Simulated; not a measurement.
## 1T-ZrS2 under arsenene, AC: gap against applied field, fitted and tested on a withheld row

System: 1T-ZrS2 under arsenene, AC, 2 S, 1 Zr and 2 As in the cell. Cell as run: a = 3.613, b = 3.613, c = 25.782 Å, angles 90.0, 90.0, 120.0°, 5 atoms. From the study “Stack of 1T-ZrS2 under arsenene, shifted by two thirds of the diagonal in a perpendicular field”.

Method: plane-wave DFT, PBE-D3(BJ), built-in PAW; response to a field along the normal, atoms held. Semilocal functionals give gaps that are too small, and excitons are not included. The field series itself is without spin-orbit coupling.

The smaller of the gaps on the path and on the k-mesh, counted as 0 under 0.03 eV.

The table, with one value held back:

```csv
applied field (V/Å),gap (eV)
-0.3,0.6911
-0.1,0.5380
0,0.4680
0.1,?
0.5,0.2106
```

Fit the rows given and predict the gap at applied field = 0.1 V/Å.

**Law.** A field shifts band edges to first order where they sit on different layers and to second order through mixing, so the gap is fitted as a parabola in the field. In symbols, E_g = c0 + c1 F + c2 F², with gap in eV.

**Fit.** Least squares on 4 rows gives c0 = 0.468636, c1 = -0.657438 and c2 = 0.282573.

```csv
applied field (V/Å),computed,fit,computed − fit
-0.3,0.6911,0.69130,-0.00020
-0.1,0.5380,0.53721,0.00079
0,0.4680,0.46864,-0.00064
0.5,0.2106,0.21056,0.00004
```

The linear term is -0.657 eV per V/Å and the quadratic one 0.283 eV per (V/Å)².

**Prediction.** At applied field = 0.1 V/Å the law predicts 0.40572 eV. The computed value is 0.4036 eV, 0.00212 below the prediction (0.5 % of it). The row lies between fitted rows, so this is an interpolation.

Measured cost of this study's runs, whether or not they are used above (PBE-D3(BJ), ZrAs2S2, 5 atoms, k-mesh 18×18×1, cutoff 420 eV), all on 4 threads of Arm Neoverse V2, shared host:

| run | runs | wall time |
| --- | --- | --- |
| SCF, bands and DOS | 2 | 28 s each |
| SCF and bands | 3 | 17 s each |

[Logs are printed without paths, hosts, clocks, repeated set-up lines and the standing remarks that a program may print on its own settings, such as how far it seeks lower states.]

[Hosts, paths, dates, database ids (printed as entryN), source tags and the programs' standing remarks are cut or masked in the printed files.]

[Maps of the electrostatic potential energy from the program leave out the sawtooth potential of an applied field or a dipole correction, so their vacuum need not be flat; planar profiles and work functions include it.]
